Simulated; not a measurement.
# Simulated STM of 1T-TiO2 on Ti(0001), part 2 of 2

What would an STM show on 1T-TiO2 on Ti(0001) at several biases?

Plane-wave DFT, PBE-D3(BJ), built-in PAW (the session's first sound run).

So far, work function, upper face (eV): step 2 (relaxation, PBE D3(BJ)) 5.24; step 3 (images and spectra, PBE D3(BJ)) 5.26; step 4 (another functional: hamiltonian.xc = "lda") 5.69.

### 5. Another functional: hamiltonian.xc = "rpbe"

This step: plane-wave DFT, RPBE, built-in PAW; Tersoff-Hamann images, but for the change named below.

The geometry is kept and the functional is RPBE; other changes against the main runs: but for the change named below files and no dispersion term, which doesn't act on the electrons.

input.yaml reads:

```yaml
crystal:
  lattice:
    - [2.99, 0.0, 0.0]
    - [-1.495, 2.5894159573, 0.0]
    - [0.0, 0.0, 28.7880921231]
  atoms:
    - { symbol: Ti, position: [0.3333333333, 0.6666666667, 0.2952609698] }
    - { symbol: Ti, position: [0.0, 0.0, 0.3766244721] }
    - { symbol: Ti, position: [0.3333333333, 0.6666666667, 0.4543670298] }
    - { symbol: Ti, position: [0.0, 0.0, 0.5321864191] }
    - { symbol: O, position: [0.0, 0.0, 0.5994375604] }
    - { symbol: Ti, position: [0.3333333333, 0.6666666667, 0.6395464959] }
    - { symbol: O, position: [0.6666666667, 0.3333333333, 0.6716792432] }
kpoints:
  mp_grid: { grid: [24, 24, 1] }
hamiltonian:
  xc: rpbe
scf:
  occupations: { method: fermi_dirac, width: 0.05 }
  convergence: { dr2_threshold: 1.0e-09 }
  n_extra_bands: 17
efield:
  axis: 3
  dipole_correction: true
  ramp_position: 0.97
  ramp_width: 0.06
output:
  band_densities: [{ e_range: [-0.7, 0] }, { e_range: [0, 0.7] }]
  write_potential: true
  write_density: true
  volumetric_format: npy
```

The run is started by

```bash
dft run input.yaml --threads 4 --pin off --max-ram 6144MiB --backend cpu --events-out ev --progress --plain --runs-dir out
```

Elapsed: 27 s, on 4 threads of Arm Neoverse V1, shared host; peak memory 1.1 GiB.

Numbers from this step:

```yaml
energy_at_zero_smearing: -13661.3118 eV
work_function_upper_face: 5.083 eV
work_function_lower_face: 4.275 eV
dipole_along_the_normal: -0.03460 e·Å
decay_constant_at_minus_0p7_v: 1.412 Å⁻¹
decay_constant_at_plus_0p7_v: 1.247 Å⁻¹
step_between_the_vacuum_levels: 0.8088 eV
```

Tip height over the top atom over a1 and a2. Constant current at the density 6.197e-06 e/Å^3, sample bias -0.7 V.

Ten even steps from '_' (2.88 Å) to '@' (3.10 Å):
```
++====================================++
++======----------------------======++++
++====----::::::....::::::----====++++++
++==----::......__......::----==++++++++
++==--::....________....::--==++++++++++
++==--::..__________..::--==++++******++
++==--::..________..::--==++****####****
++==--..__________..--==++**##########**
++==--....____....--==++**##%%%%%%%%##**
++==--::......::--==++**##%%%%@@%%%%##**
++==--::....::--==++**##%%@@@@@@@@%%##**
++==--::::::--==++**##%%@@@@@@@@@@%%##**
++==--------==++**##%%@@@@@@@@@@@@%%##**
++==------==++**##%%%%@@@@@@@@@@%%%%##**
++========++++**##%%@@@@@@@@@@@@%%##**++
++======++++**####%%%%@@@@@@%%%%####**++
++====++++++**####%%%%%%%%%%%%####**++++
++==++++++++****##############****++++++
++++++++++++++****************++++++++++
++++++++++++++++++++++++++++++++++++++++
```
Columns: a1 from 0 to 0.95; rows upwards: a2 from 0 to 0.95.

Tip height over the top atom over a1 and a2. Constant current at the density 7.792e-06 e/Å^3, sample bias +0.7 V.

Values in Å, 12 rows by 16 columns, each cell a mean:
```
2.94 2.95 2.96 2.98 3.00 3.02 3.03 3.03 3.03 3.02 3.01 3.00 2.97 2.96 2.94 2.94
2.95 2.97 2.99 3.01 3.02 3.04 3.04 3.05 3.04 3.03 3.01 3.00 2.97 2.96 2.95 2.95
2.98 2.99 3.01 3.03 3.05 3.05 3.06 3.06 3.05 3.03 3.01 3.00 2.98 2.96 2.96 2.96
3.00 3.02 3.03 3.05 3.06 3.06 3.06 3.06 3.04 3.03 3.01 2.99 2.98 2.97 2.97 2.98
3.01 3.03 3.04 3.05 3.06 3.06 3.06 3.05 3.03 3.02 3.00 2.99 2.98 2.98 2.99 3.00
3.02 3.03 3.04 3.05 3.05 3.05 3.04 3.03 3.02 3.01 3.00 2.99 2.99 2.99 3.00 3.01
3.02 3.02 3.03 3.03 3.03 3.03 3.02 3.01 3.00 3.00 2.99 2.99 2.99 2.99 3.00 3.01
3.00 3.01 3.01 3.01 3.01 3.00 3.00 3.00 2.99 2.99 2.99 2.99 2.99 2.99 2.99 3.00
2.98 2.98 2.98 2.98 2.98 2.98 2.99 2.99 2.99 2.99 2.99 2.99 2.99 2.99 2.98 2.98
2.96 2.96 2.96 2.96 2.97 2.97 2.98 2.99 2.99 2.99 2.99 2.99 2.98 2.98 2.97 2.96
2.94 2.94 2.95 2.95 2.97 2.98 2.99 3.00 3.00 3.00 3.00 2.99 2.98 2.97 2.96 2.95
2.93 2.94 2.95 2.96 2.98 2.99 3.00 3.01 3.01 3.01 3.00 2.99 2.98 2.96 2.95 2.94
```
Columns: a1 from 0 to 0.95; rows upwards: a2 from 0 to 0.95.

The work function comes to 5.08 eV, -0.18 eV from the first level.

### 6. The same run with other settings

This step: plane-wave DFT, PBE-D3(BJ), built-in PAW; Tersoff-Hamann images.

A run with a changed input: it repeats the earlier run that gave the images with kpoints.mp_grid.grid from [24, 24, 1] to [6, 6, 1]; its output block differs too.

Changes to input.yaml since step 5:

```diff
@@ -14,5 +14,6 @@
 kpoints:
-  mp_grid: { grid: [24, 24, 1] }
+  mp_grid: { grid: [6, 6, 1] }
 hamiltonian:
-  xc: rpbe
+  xc: pbe
+  dispersion: d3bj
 scf:
```

It took 3.2 s on 4 threads; peak memory 0.57 GiB.

```csv
quantity,this run,earlier run,difference
"work function, upper face (eV)",5.259,5.261,-0.0022
"work function, lower face (eV)",4.381,4.389,-0.0077
dipole along the normal (e·Å),-0.03758,-0.03734,-2.3e-4
decay constant at -0.7 V (Å⁻¹),1.405,1.433,-0.028
"corrugation at -0.7 V, setpoint from 3 Å (Å)",0.1880,0.2096,-0.022
decay constant at +0.7 V (Å⁻¹),1.291,1.275,0.015
"corrugation at +0.7 V, setpoint from 3 Å (Å)",0.1212,0.1381,-0.017
```

What moves beyond 0.01 in its unit (for the dipole 0.5 % and 5e-5 e·Å, for corrugations under 0.1 Å a tenth of their size): decay constant at -0.7 V (-0.028 Å⁻¹), corrugation at -0.7 V, setpoint from 3 Å (-0.0216 Å), corrugation at +0.7 V, setpoint from 3 Å (-0.017 Å), decay constant at +0.7 V (+0.0155 Å⁻¹) and dipole along the normal (-0.000234 e·Å).

The change shows in the results, which are not taken further.

### 7. A changed input

Another changed input: it repeats the earlier run that gave the images with accuracy to high and kpoints.mp_grid.grid from [24, 24, 1] to [19, 19, 1]; its output block differs too.

Changes to input.yaml since step 6:

```diff
@@ -14,3 +14,3 @@
 kpoints:
-  mp_grid: { grid: [6, 6, 1] }
+  mp_grid: { grid: [19, 19, 1] }
 hamiltonian:
@@ -32 +32,2 @@
   volumetric_format: npy
+accuracy: high
```

Wall time 18 s (4 threads); peak memory 0.89 GiB.

```csv
quantity,this run,earlier run,difference
"work function, upper face (eV)",5.262,5.261,2.7e-4
"work function, lower face (eV)",4.389,4.389,2.5e-4
dipole along the normal (e·Å),-0.03734,-0.03734,-1.9e-7
decay constant at -0.7 V (Å⁻¹),1.445,1.433,0.011
"corrugation at -0.7 V, setpoint from 3 Å (Å)",0.2161,0.2096,0.0064
decay constant at +0.7 V (Å⁻¹),1.265,1.275,-0.010
"corrugation at +0.7 V, setpoint from 3 Å (Å)",0.1386,0.1381,4.6e-4
```

What moves beyond 0.01 in its unit (for the dipole 0.5 % and 5e-5 e·Å, for corrugations under 0.1 Å a tenth of their size): decay constant at -0.7 V (+0.0114 Å⁻¹) and decay constant at +0.7 V (-0.0102 Å⁻¹).

The change shows in the results, which are not taken further.

### 8. Summary of results

* work function: 5.26 eV
* filled states, sample bias -0.2 V, setpoint the mean density at 3 Å: corrugation 0.22 Å, highest over O
* filled states, sample bias -0.2 V, setpoint the mean density at 5 Å: corrugation 0.089 Å, highest over O
* filled states, sample bias -0.7 V, setpoint the mean density at 3 Å: corrugation 0.21 Å, highest over O
* filled states, sample bias -0.7 V, setpoint the mean density at 5 Å: corrugation 0.079 Å, highest over O
* filled states, sample bias -1.5 V, setpoint the mean density at 3 Å: corrugation 0.21 Å, highest over O
* filled states, sample bias -1.5 V, setpoint the mean density at 5 Å: corrugation 0.079 Å, highest over O
* empty states, sample bias +0.2 V, setpoint the mean density at 3 Å: corrugation 0.10 Å, highest over Ti
* empty states, sample bias +0.2 V, setpoint the mean density at 5 Å: corrugation 0.0068 Å, too flat to name a site
* empty states, sample bias +0.7 V, setpoint the mean density at 3 Å: corrugation 0.14 Å, highest over Ti
* empty states, sample bias +0.7 V, setpoint the mean density at 5 Å: corrugation 0.012 Å, highest over Ti
* empty states, sample bias +1.5 V, setpoint the mean density at 3 Å: corrugation 0.23 Å, highest over O
* empty states, sample bias +1.5 V, setpoint the mean density at 5 Å: corrugation 0.030 Å, highest over O

The bright spots lie over O in the filled states and over Ti or, by bias and height, over O in the empty states, with corrugations from 0.0068 to 0.23 Å. Between 3 and 5 Å the density falls as exp(−2κz) with κ from 1.19 to 1.44 Å⁻¹, so the current drops by a factor of 11 to 18 per ångström. The Tersoff-Hamann model takes an s-wave tip and leaves out forces between tip and sample. The metal is strained in the plane to fit the layer, and one registry was run.

[Logs are printed without paths, hosts, clocks, repeated set-up lines and the standing remarks that a program may print on its own settings, such as how far it seeks lower states.]

[Hosts, paths, dates, database ids (printed as entryN), source tags and the programs' standing remarks are cut or masked in the printed files.]
